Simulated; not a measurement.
**Simulated STM of Fe monolayer on Rh(100), started ferromagnetic**

What would an STM show on Fe monolayer on Rh(100), started ferromagnetic at several biases?

Method: plane-wave DFT, PBE, built-in PAW, in the first sound run; inputs show where later runs differ.

## (1) Set-up

The cell holds 10 atoms: 8 Rh and 2 Fe. Its edges and angles: a = 3.800 Å, b = 3.800 Å, c = 24.520 Å, α = 90.0°, β = 90.0°, γ = 90.0°. Vacuum lies along c.

Coordinates:

```cif
data_structure
_symmetry_space_group_name_H-M 'P 1'
_symmetry_Int_Tables_number 1
_cell_length_a 3.8000
_cell_length_b 3.8000
_cell_length_c 24.5197
_cell_angle_alpha 90.000
_cell_angle_beta 90.000
_cell_angle_gamma 90.000
_cell_volume 354.06
loop_
_atom_site_label
_atom_site_type_symbol
_atom_site_fract_x
_atom_site_fract_y
_atom_site_fract_z
_atom_site_occupancy
Rh1 Rh 0.00000 0.00000 0.34666 1
Rh2 Rh 0.50000 0.50000 0.34666 1
Rh3 Rh 0.00000 0.50000 0.42415 1
Rh4 Rh 0.50000 0.00000 0.42415 1
Rh5 Rh 0.00000 0.00000 0.50164 1
Rh6 Rh 0.50000 0.50000 0.50164 1
Rh7 Rh 0.00000 0.50000 0.57913 1
Rh8 Rh 0.50000 0.00000 0.57913 1
Fe9 Fe 0.00000 0.00000 0.65334 1
Fe10 Fe 0.50000 0.50000 0.65334 1
```

## (2) Relaxing the slab

The structure is relaxed first, because levels and dipoles at a surface follow the positions of the outer atoms.

Input file input.yaml:

```yaml
crystal:
  lattice:
    - [3.8, 0.0, 0.0]
    - [0.0, 3.8, 0.0]
    - [0.0, 0.0, 24.5197183099]
  atoms:
    - { symbol: Rh, position: [0.0, 0.0, 0.3466597737] }
    - { symbol: Rh, position: [0.5, 0.5, 0.3466597737] }
    - { symbol: Rh, position: [0.0, 0.5, 0.424148429] }
    - { symbol: Rh, position: [0.5, 0.0, 0.424148429] }
    - { symbol: Rh, position: [0.0, 0.0, 0.5016370843] }
    - { symbol: Rh, position: [0.5, 0.5, 0.5016370843] }
    - { symbol: Rh, position: [0.0, 0.5, 0.5791257396] }
    - { symbol: Rh, position: [0.5, 0.0, 0.5791257396] }
    - { symbol: Fe, position: [0.0, 0.0, 0.6533402263], spin: 3.0 }
    - { symbol: Fe, position: [0.5, 0.5, 0.6533402263], spin: 3.0 }
magnetization:
  spin_polarized: true
kpoints:
  mp_grid: { grid: [7, 7, 1] }
hamiltonian:
  xc: pbe
scf:
  occupations: { method: fermi_dirac, width: 0.1 }
  convergence: { dr2_threshold: 1.0e-08 }
efield:
  axis: 3
  dipole_correction: true
  ramp_position: 0.97
  ramp_width: 0.06
relax:
  f_tol: 0.015
  max_steps: 90
  constraints: [{ sites: [0, 1, 2, 3] }]
output:
  write_potential: true
  write_density: true
  volumetric_format: npy
```

Command:

```
> dft run input.yaml --threads 4 --pin off --max-ram 6144MiB --backend cpu --events-out ev --progress --plain --runs-dir out
```

Numbers of over 12 decimals in the logs are rounded to 6 here.

The log of the run:

```text
Engine: dft, aarch64-unknown-linux-gnu
Pseudopotentials: kind: paw
Pseudopotential: Rh, paw, valence charge 17, recommended cutoff 420 eV (normal), Rh.paw
Pseudopotential: Fe, paw, valence charge 16, recommended cutoff 420 eV (normal), Fe.paw
Functional definition: PBE
  parameter kappa = 0.804
  parameter beta = 0.066725
  exchange = pbe_x(kappa = kappa, mu = beta*pi^2/3)
  correlation = pbe_c(beta = beta)
Crystal: 10 atoms, lattice volume = 354.065 Å³
Basis set: ecut = 420 eV, 6913 PW (Γ), exchange–correlation on 54×54×360 points (8 copies of the dense FFT grid, shifted against one another)
Bands: 105, of which v1, the nominal top of the filled ones, is band 84 counted from 1 (83 counted from 0)
Symmetry: 16 space group operations
k-points: 10 of 49
Non-local potential: Rh, projectors of the file, l = 0: 3, l = 1: 2, l = 2: 2, l = 3: 1
Non-local potential: Fe, projectors of the file, l = 0: 3, l = 1: 2, l = 2: 3, l = 3: 1
PAW form: soft (Blöchl's): semilocal exchange-correlation on the pseudo side does not see the compensation charge
PAW one-centre angular grid: Rh, 590 points (default); XC on 64 Gauss nodes
PAW one-centre angular grid: Fe, 590 points (default); XC on 64 Gauss nodes
Initial density: superposition of atomic densities (neutral atoms: chi_scale 0, normalization atom)
Starting moments: Σ|m| = 6 μB on 2 of 10 sites
Initial wavefunctions: pseudopotential atomic-orbital guess
Functional: x = pbe(κ = 0.804, μ = 0.219515), c = pbe(β = 0.066725)
SCF iter   1: F=—  HF=-60182.702561 eV  |F-HF|=—  |Δ(HF+E_count)|=         —  Δρ=3.51e-2 (↑3.36e-2 ↓3.51e-2)  dr2=3.52e1  dr2_m=3.20e-1  M=6.216 μB ∫|m|=6.521 μB  β_m=1.00  ethr=3.10e-3  p=-0.000 e·Å  D=-1.85e-7 V/Å  ΔV_dip=0.00 eV  dr2_dipole=7.58e0  V_vac-E_F(+/−)=5.93/5.93 eV  ⟨swp⟩=7.5  Hψ=9048  notcnv=0  defer=23
Mixer restart at iter 1: flushing history
efield: sawtooth ramp at fractional position 0.9700 (set: `efield.ramp_position`, or a place that a band, a saddle search or an elastic batch's reference lends), width 0.0600; the density the first Hamiltonian is built on has a dipole p = -0.000 e·Å; the dipole correction subtracts the counter field D = -1.85e-7 V/Å, which shifts the + side's vacuum level by +0.00 eV against the − side's; the planar-averaged density in the ramp window peaks in size at 1.9e-5 e/Å³
preconditioner: auto → LDOS  [metal: Δε(μ)=0.002 eV  Ē_g=5.945 eV  σ=0.100 eV  W_gap=0.00  n_scr=90 (ndim 8)  ℏωp=18.5 eV  f_vac=0.552  D(μ)=14.38/eV (n_scr^D=132)]
spin=Collinear: LDOS preconditioning applied to the charge; magnetization (m = ρ↑ − ρ↓) channel mixes plain (no charge-response kernel on spin).
SCF iter   2: F=—  HF=-60179.556872 eV  |F-HF|=—  |Δ(HF+E_count)|=    3.15e0  Δρ=1.47e-2 (↑1.47e-2 ↓1.46e-2)  dr2=8.99e0  dr2_m=2.00e-2  M=6.350 μB ∫|m|=6.777 μB  β_m=0.39  ethr=3.10e-3  p=0.009 e·Å  D=4.70e-3 V/Å  ΔV_dip=-0.12 eV  dr2_dipole=2.21e0  V_vac-E_F(+/−)=5.51/5.62 eV  ⟨swp⟩=2.2  Hψ=3734  notcnv=0  defer=58
density mixer auto → msr1: a metal under ldos (density of states about μ 2.87 of a free-electron gas's, 90 screened modes)
SCF iter   3: F=—  HF=-60179.593713 eV  |F-HF|=—  |Δ(HF+E_count)|=   3.68e-2  Δρ=6.26e-3 (↑6.26e-3 ↓5.11e-3)  dr2=4.42e-1  dr2_m=1.69e-2  M=6.550 μB ∫|m|=7.051 μB  β_m=0.49  ethr=3.10e-3  p=0.025 e·Å  D=1.28e-2 V/Å  ΔV_dip=-0.31 eV  dr2_dipole=9.88e-4  V_vac-E_F(+/−)=5.04/5.36 eV  ⟨swp⟩=2.1  Hψ=3316  notcnv=0  defer=57
SCF iter   4: F=—  HF=-60179.773825 eV  |F-HF|=—  |Δ(HF+E_count)|=   1.80e-1  Δρ=2.79e-3 (↑2.79e-3 ↓2.25e-3)  dr2=1.97e-1  dr2_m=4.54e-3  M=6.647 μB ∫|m|=7.122 μB  β_m=0.73  ethr=2.63e-4  p=0.033 e·Å  D=1.71e-2 V/Å  ΔV_dip=-0.42 eV  dr2_dipole=4.14e-2  V_vac-E_F(+/−)=4.78/5.20 eV  ⟨swp⟩=2.4  Hψ=3544  notcnv=0  defer=60
SCF iter   5: F=—  HF=-60179.813722 eV  |F-HF|=—  |Δ(HF+E_count)|=         —  Δρ=2.67e-3 (↑2.67e-3 ↓1.28e-3)  dr2=4.91e-2  dr2_m=2.23e-3  M=6.670 μB ∫|m|=7.128 μB  β_m=0.73  ethr=1.17e-4  p=0.054 e·Å  D=2.75e-2 V/Å  ΔV_dip=-0.67 eV  dr2_dipole=5.03e-4  V_vac-E_F(+/−)=4.44/5.11 eV  ⟨swp⟩=2.0  Hψ=3934  notcnv=0  defer=60
SCF iter   6: F=—  HF=-60179.805978 eV  |F-HF|=—  |Δ(HF+E_count)|=   7.74e-3  Δρ=9.45e-4 (↑6.86e-4 ↓9.45e-4)  dr2=9.97e-3  dr2_m=3.27e-4  M=6.687 μB ∫|m|=7.130 μB  β_m=0.61  ethr=2.93e-5  p=0.053 e·Å  D=2.70e-2 V/Å  ΔV_dip=-0.66 eV  dr2_dipole=8.00e-4  V_vac-E_F(+/−)=4.39/5.05 eV  ⟨swp⟩=2.1  Hψ=4074  notcnv=0  defer=60
SCF iter   7: F=—  HF=-60179.804200 eV  |F-HF|=—  |Δ(HF+E_count)|=   1.78e-3  Δρ=3.86e-4 (↑3.30e-4 ↓3.86e-4)  dr2=4.12e-4  dr2_m=3.80e-4  M=6.682 μB ∫|m|=7.126 μB  β_m=0.81  ethr=5.94e-6  p=0.055 e·Å  D=2.80e-2 V/Å  ΔV_dip=-0.69 eV  dr2_dipole=2.14e-6  V_vac-E_F(+/−)=4.37/5.05 eV  ⟨swp⟩=2.5  Hψ=3828  notcnv=0  defer=60
SCF iter   8: F=—  HF=-60179.804357 eV  |F-HF|=—  |Δ(HF+E_count)|=   1.57e-4  Δρ=1.85e-4 (↑1.85e-4 ↓1.55e-4)  dr2=4.48e-4  dr2_m=3.27e-5  M=6.691 μB ∫|m|=7.132 μB  β_m=0.75  ethr=2.45e-7  p=0.057 e·Å  D=2.90e-2 V/Å  ΔV_dip=-0.71 eV  dr2_dipole=3.18e-6  V_vac-E_F(+/−)=4.34/5.05 eV  ⟨swp⟩=3.0  Hψ=4234  notcnv=0  defer=60
SCF iter   9: F=—  HF=-60179.804305 eV  |F-HF|=—  |Δ(HF+E_count)|=   5.16e-5  Δρ=8.38e-5 (↑8.38e-5 ↓7.76e-5)  dr2=3.95e-5  dr2_m=1.85e-5  M=6.699 μB ∫|m|=7.137 μB  β_m=0.72  ethr=2.45e-7  p=0.058 e·Å  D=2.95e-2 V/Å  ΔV_dip=-0.72 eV  dr2_dipole=4.61e-7  V_vac-E_F(+/−)=4.32/5.04 eV  ⟨swp⟩=2.1  Hψ=3004  notcnv=0  defer=60
SCF iter  10: F=—  HF=-60179.804303 eV  |F-HF|=—  |Δ(HF+E_count)|=   2.71e-6  Δρ=4.64e-5 (↑4.64e-5 ↓3.62e-5)  dr2=5.47e-6  dr2_m=4.31e-6  M=6.700 μB ∫|m|=7.138 μB  β_m=0.86  ethr=2.35e-8  p=0.058 e·Å  D=2.96e-2 V/Å  ΔV_dip=-0.73 eV  dr2_dipole=2.00e-7  V_vac-E_F(+/−)=4.32/5.04 eV  ⟨swp⟩=2.0  Hψ=2973  notcnv=0  defer=60
SCF iter  11: F=—  HF=-60179.804305 eV  |F-HF|=—  |Δ(HF+E_count)|=   2.54e-6  Δρ=2.50e-5 (↑2.46e-5 ↓2.50e-5)  dr2=7.35e-6  dr2_m=1.16e-6  M=6.703 μB ∫|m|=7.140 μB  β_m=0.80  ethr=3.26e-9  p=0.058 e·Å  D=2.97e-2 V/Å  ΔV_dip=-0.73 eV  dr2_dipole=2.86e-8  V_vac-E_F(+/−)=4.32/5.04 eV  ⟨swp⟩=2.8  Hψ=4279  notcnv=0  defer=60
SCF iter  12: F=—  HF=-60179.804305 eV  |F-HF|=—  |Δ(HF+E_count)|=   4.52e-7  Δρ=1.14e-5 (↑1.09e-5 ↓1.14e-5)  dr2=8.88e-7  dr2_m=3.14e-7  M=6.705 μB ∫|m|=7.142 μB  β_m=0.80  ethr=3.26e-9  p=0.058 e·Å  D=2.97e-2 V/Å  ΔV_dip=-0.73 eV  dr2_dipole=3.43e-8  V_vac-E_F(+/−)=4.32/5.04 eV  ⟨swp⟩=2.5  Hψ=3507  notcnv=0  defer=60
[...]
SCF iter   5: F=—  HF=-60179.848587 eV  |F-HF|=—  |Δ(HF+E_count)|=   7.01e-6  Δρ=2.10e-5 (↑2.10e-5 ↓1.68e-5)  dr2=3.59e-7  dr2_m=1.06e-6  M=6.709 μB ∫|m|=7.152 μB  β_m=0.64  ethr=7.22e-8  p=0.061 e·Å  D=3.14e-2 V/Å  ΔV_dip=-0.77 eV  dr2_dipole=2.63e-10  V_vac-E_F(+/−)=4.27/5.04 eV  ⟨swp⟩=1.4  Hψ=2142  notcnv=0  defer=58
SCF iter   6: F=—  HF=-60179.848589 eV  |F-HF|=—  |Δ(HF+E_count)|=   2.39e-6  Δρ=9.69e-6 (↑9.69e-6 ↓7.54e-6)  dr2=3.53e-6  dr2_m=1.05e-7  M=6.710 μB ∫|m|=7.152 μB  β_m=0.64  ethr=2.14e-10  p=0.062 e·Å  D=3.14e-2 V/Å  ΔV_dip=-0.77 eV  dr2_dipole=1.32e-6  V_vac-E_F(+/−)=4.27/5.04 eV  ⟨swp⟩=3.0  Hψ=4770  notcnv=0  defer=58
SCF iter   7: F=—  HF=-60179.848589 eV  |F-HF|=—  |Δ(HF+E_count)|=   1.46e-7  Δρ=6.41e-6 (↑6.41e-6 ↓5.73e-6)  dr2=1.05e-6  dr2_m=6.92e-8  M=6.710 μB ∫|m|=7.152 μB  β_m=0.61  ethr=2.14e-10  p=0.062 e·Å  D=3.14e-2 V/Å  ΔV_dip=-0.77 eV  dr2_dipole=4.65e-7  V_vac-E_F(+/−)=4.27/5.04 eV  ⟨swp⟩=2.1  Hψ=3756  notcnv=0  defer=58
SCF iter   8: F=—  HF=-60179.848589 eV  |F-HF|=—  |Δ(HF+E_count)|=  3.57e-10  Δρ=3.78e-6 (↑3.78e-6 ↓3.71e-6)  dr2=1.32e-7  dr2_m=3.71e-8  M=6.710 μB ∫|m|=7.152 μB  β_m=0.68  ethr=2.14e-10  p=0.062 e·Å  D=3.14e-2 V/Å  ΔV_dip=-0.77 eV  dr2_dipole=6.60e-8  V_vac-E_F(+/−)=4.27/5.04 eV  ⟨swp⟩=2.0  Hψ=3049  notcnv=0  defer=58
SCF iter   9: F=—  HF=-60179.848589 eV  |F-HF|=—  |Δ(HF+E_count)|=   3.42e-8  Δρ=2.19e-6 (↑1.85e-6 ↓2.19e-6)  dr2=3.26e-7  dr2_m=7.32e-9  M=6.710 μB ∫|m|=7.152 μB  β_m=0.63  ethr=7.86e-11  p=0.062 e·Å  D=3.15e-2 V/Å  ΔV_dip=-0.77 eV  dr2_dipole=1.37e-7  V_vac-E_F(+/−)=4.27/5.04 eV  ⟨swp⟩=2.9  Hψ=3516  notcnv=0  defer=58
SCF iter  10: F=—  HF=-60179.848589 eV  |F-HF|=—  |Δ(HF+E_count)|=   1.64e-8  Δρ=1.54e-6 (↑1.54e-6 ↓1.27e-6)  dr2=1.52e-7  dr2_m=3.38e-9  M=6.710 μB ∫|m|=7.152 μB  β_m=0.55  ethr=7.86e-11  p=0.062 e·Å  D=3.15e-2 V/Å  ΔV_dip=-0.77 eV  dr2_dipole=6.70e-8  V_vac-E_F(+/−)=4.27/5.04 eV  ⟨swp⟩=2.0  Hψ=2372  notcnv=0  defer=58
SCF iter  11: F=—  HF=-60179.848589 eV  |F-HF|=—  |Δ(HF+E_count)|=   3.29e-9  Δρ=6.70e-7 (↑6.70e-7 ↓6.63e-7)  dr2=7.71e-9  dr2_m=1.24e-9  M=6.710 μB ∫|m|=7.151 μB  β_m=0.65  ethr=7.86e-11  p=0.062 e·Å  D=3.15e-2 V/Å  ΔV_dip=-0.77 eV  dr2_dipole=2.94e-9  V_vac-E_F(+/−)=4.27/5.04 eV  ⟨swp⟩=1.2  Hψ=2129  notcnv=0  defer=58
SCF iter  12: F=—  HF=-60179.848589 eV  |F-HF|=—  |Δ(HF+E_count)|=   2.51e-9  Δρ=1.25e-6 (↑5.99e-7 ↓1.25e-6)  dr2=3.23e-8  dr2_m=1.22e-9  M=6.710 μB ∫|m|=7.151 μB  β_m=0.77  ethr=4.59e-12  p=0.062 e·Å  D=3.15e-2 V/Å  ΔV_dip=-0.77 eV  dr2_dipole=1.13e-8  V_vac-E_F(+/−)=4.27/5.04 eV  ⟨swp⟩=2.5  Hψ=3209  notcnv=0  defer=58
SCF iter  13: F=-60179.848589 eV  HF=-60179.848589 eV  |F-HF|=7.45e-9  |Δ(HF+E_count)|=  3.20e-10  Δρ=3.26e-7 (↑3.26e-7 ↓2.26e-7)  dr2=4.77e-9  dr2_m=1.84e-10  M=6.710 μB ∫|m|=7.151 μB  ethr=4.59e-12  p=0.062 e·Å  D=3.15e-2 V/Å  ΔV_dip=-0.77 eV  dr2_dipole=2.48e-9  V_vac-E_F(+/−)=4.27/5.04 eV  ⟨swp⟩=7.0  Hψ=12286  notcnv=0
SCF 4 converged in 13 iterations: F = -60179.848589 eV  dr2 = 4.77e-9
relax step   4: F+E_penalty+E_count = -60179.84858930 eV  Δ(F+E_penalty+E_count) = -8.352e-4 eV  max|allowed force component| = 5.959e-3 eV/Å  Δτ_max = 0.0099 Å  (13 SCF iters, accepted)
NSCF: frozen V_eff on 10 k-points
the band table was solved once a step of the walk had ended and its energy, with any forces and stress, was formed, with the checks that follow a solve (10242 applications of the Hamiltonian). They found nothing against the state; the energy, forces and stress were not computed again (output.eigenvalues in the input reference)
WARN: The output density's exchange-correlation potential varies sharply where the density is thin. Do not read a vacuum level from v_tot or v_xc, or from such a field of the output density. On a cell that repeats whose density bears no net charge and no dipole along the vacuum's axis use v_es (v_loc + v_h of the components); under efield.dipole_correction with no amplitude use v_es + v_field, which holds any externa [...]
SCF converged after 13 iterations
Magnetization: 6.7095 μB (87.3548 up, 80.6452 down)
Absolute magnetization: 7.1503 μB (∫|ρ↑−ρ↓|, with the PAW one-centre terms)
Spin contamination: 0.8777 ħ² per cell (⟨S²⟩ above its minimum at these occupations)
Per-site moments (μB) at R_I (Å): [(0.038422, 1.108390), (0.038422, 1.108390), (-0.00547658, 1.108390), (-0.00547658, 1.108390), (-0.033296, 1.108390), (-0.033296, 1.108390), (0.297623, 1.068243), (0.297623, 1.068243), (2.972090, 1.068243), (2.972090, 1.068243)]
Free energy (F): -60179.848589 eV
Harris-Foulkes:  -60179.848589 eV  (|F-HF|=7.45e-9)
Internal energy: -60179.332620 eV  (E = F + TS)
E sigma→0 (E₀):  -60179.590605 eV
Entropy (-TS):   -0.515969 eV (-51.597 meV/atom)
Fermi energy:    5.313540 eV
Dipole field:    D = 0.031418 V/Å  (p = 0.061476 e·Å, saw-weighted, corrected)
Work function:   Φ+ = 4.2702 eV   Φ− = 5.0405 eV
Levels:          The Fermi level and band energies are counted from a zero that moves with the ramp; work functions are not
--- Per-component energies (eV) ---
  E_band       = -3819.312813
  E_kinetic    = 5272.450984
  E_local      = -295185.302599  (includes V_loc(G=0)·N_el)
  E_nonlocal   = 3292.527850
  E_hartree    = 144050.470223
  E_xc         = -2000.982845
  E_vxc        = -2518.382987  (∫ρ·V_xc dr)
  E_paw        = -31437.262210  (= ΣΔE_a)
  E_vpaw       = -2781.552314  (= ΣTr[D̂ρ^β])
  E_aug_tail   = 0.008547  (compensation charges beyond the density's cutoff)
  E_efield     = 0.000966  (sawtooth field / dipole correction)
  E_vefield    = -0.015775  (∫n·V_field dr)
  E_ewald      = 115828.756465
  E_smearing   = -0.515969  (= −TS)
  E_closure    = 0.000000  (closes the sum)
  Σ components = -60179.848589   (vs F -60179.848589, Δ=0.00e0)
--- Forces (eV/Å), atoms counted from 1 ---
  atom   1  Rh     0.00000000    -0.00000000     0.25343621
  atom   2  Rh     0.00000000    -0.00000000     0.25343621
  atom   3  Rh    -0.00000000     0.00000000    -0.24934397
  atom   4  Rh    -0.00000000     0.00000000    -0.24934397
  atom   5  Rh    -0.00000000    -0.00000000    -0.00595942
  atom   6  Rh    -0.00000000    -0.00000000    -0.00595942
  atom   7  Rh    -0.00000000     0.00000000    -0.00144638
  atom   8  Rh    -0.00000000     0.00000000    -0.00144638
  atom   9  Fe     0.00000000     0.00000000     0.00332186
  atom  10  Fe     0.00000000     0.00000000     0.00332186
  max |Σ_I F_I| component: 1.66e-5 eV/Å
--- Band table (eV; the first three rows and the last of 20) ---
  k-point 0 ↑: bands = [... 80 lower, 5.0528, 5.0969, 5.2225, 5.2225, 5.5126, 5.5693, 5.5789, 5.9057, ... 17 higher]
  k-point 1 ↑: bands = [... 80 lower, 5.0257, 5.0289, 5.0808, 5.2013, 5.3601, 5.3696, 5.5051, 5.6073, ... 17 higher]
  k-point 2 ↑: bands = [... 80 lower, 4.6352, 4.6902, 4.8437, 4.9077, 4.9188, 4.9604, 5.0897, 5.2716, ... 17 higher]
  k-point 9 ↓: bands = [... 80 lower, 5.2081, 5.4964, 5.5319, 5.5642, 5.7124, 6.1286, 6.2388, 6.3003, ... 17 higher]
--- Relaxed structure (4 steps of the walk, 4 accepted, 0 SCFs on fresh bases) ---
  F+E_penalty+E_count = -60179.84858930 eV   max|allowed force component| = 5.959e-3 eV/Å
  atoms:
    - { symbol: Rh, position: [0.0, 0.0, 0.3466597737] }
    - { symbol: Rh, position: [0.500000, 0.500000, 0.3466597737] }
    - { symbol: Rh, position: [0.0, 0.500000, 0.424148] }
    - { symbol: Rh, position: [0.500000, 0.0, 0.424148] }
    - { symbol: Rh, position: [7.607474441861051e-19, 0, 0.502244] }
    - { symbol: Rh, position: [0.500000, 0.500000, 0.502244] }
    - { symbol: Rh, position: [4.1867698866111865e-18, 0.500000, 0.582465] }
    - { symbol: Rh, position: [0.500000, 0, 0.582465] }
    - { symbol: Fe, position: [1.1166375789976487e-18, 0, 0.654231] }
    - { symbol: Fe, position: [0.500000, 0.500000, 0.654231] }
```

It took 2 min on 4 threads of Arm Neoverse V2, shared host; peak memory 1.3 GiB; 7.8 min of CPU time.

Relaxation path:

```
step  energy less that of the first step (eV)  largest force component (eV/Å)
   1                                   0.0000                          0.6533
   2                                  -0.0355                          0.1469
   3                                  -0.0434                          0.0630
   4                                  -0.0443                          0.0060
```

Forces are held to the 16 operations that the run works with; a distortion that breaks them can't arise in this run.

The atoms that moved most (Å):

```
atom     dx     dy     dz  length
 Rh7  0.000  0.000  0.082   0.082
 Rh8  0.000  0.000  0.082   0.082
Fe10  0.000  0.000  0.022   0.022
 Fe9  0.000  0.000  0.022   0.022
 Rh5  0.000  0.000  0.015   0.015
 Rh6  0.000  0.000  0.015   0.015
```

Numbers from this step:

```
energy at zero smearing        : -60179.5906 eV
total moment                   : 6.710 μB
work function, upper face      : 4.270 eV
work function, lower face      : 5.041 eV
dipole along the normal        : 0.06148 e·Å
step between the vacuum levels : -0.7704 eV
```

Site moment by atom:

```
atom  site moment (μB)
 Rh1              0.04
 Rh2              0.04
 Rh3             -0.01
 Rh4             -0.01
 Rh5             -0.03
 Rh6             -0.03
 Rh7              0.30
 Rh8              0.30
 Fe9              2.97
Fe10              2.97
```

The relaxation took 4 steps and lowered the energy by 0.044 eV; the largest force on the free atoms ends at 0.0060 eV/Å.

The work function of the upper face is 4.27 eV.

[end of part 1 of 3]

[Logs are printed without paths, hosts, clocks, repeated set-up lines and the standing remarks that a program may print on its own settings, such as how far it seeks lower states.]

[Hosts, paths, dates, database ids (printed as entryN), source tags and the programs' standing remarks are cut or masked in the printed files.]
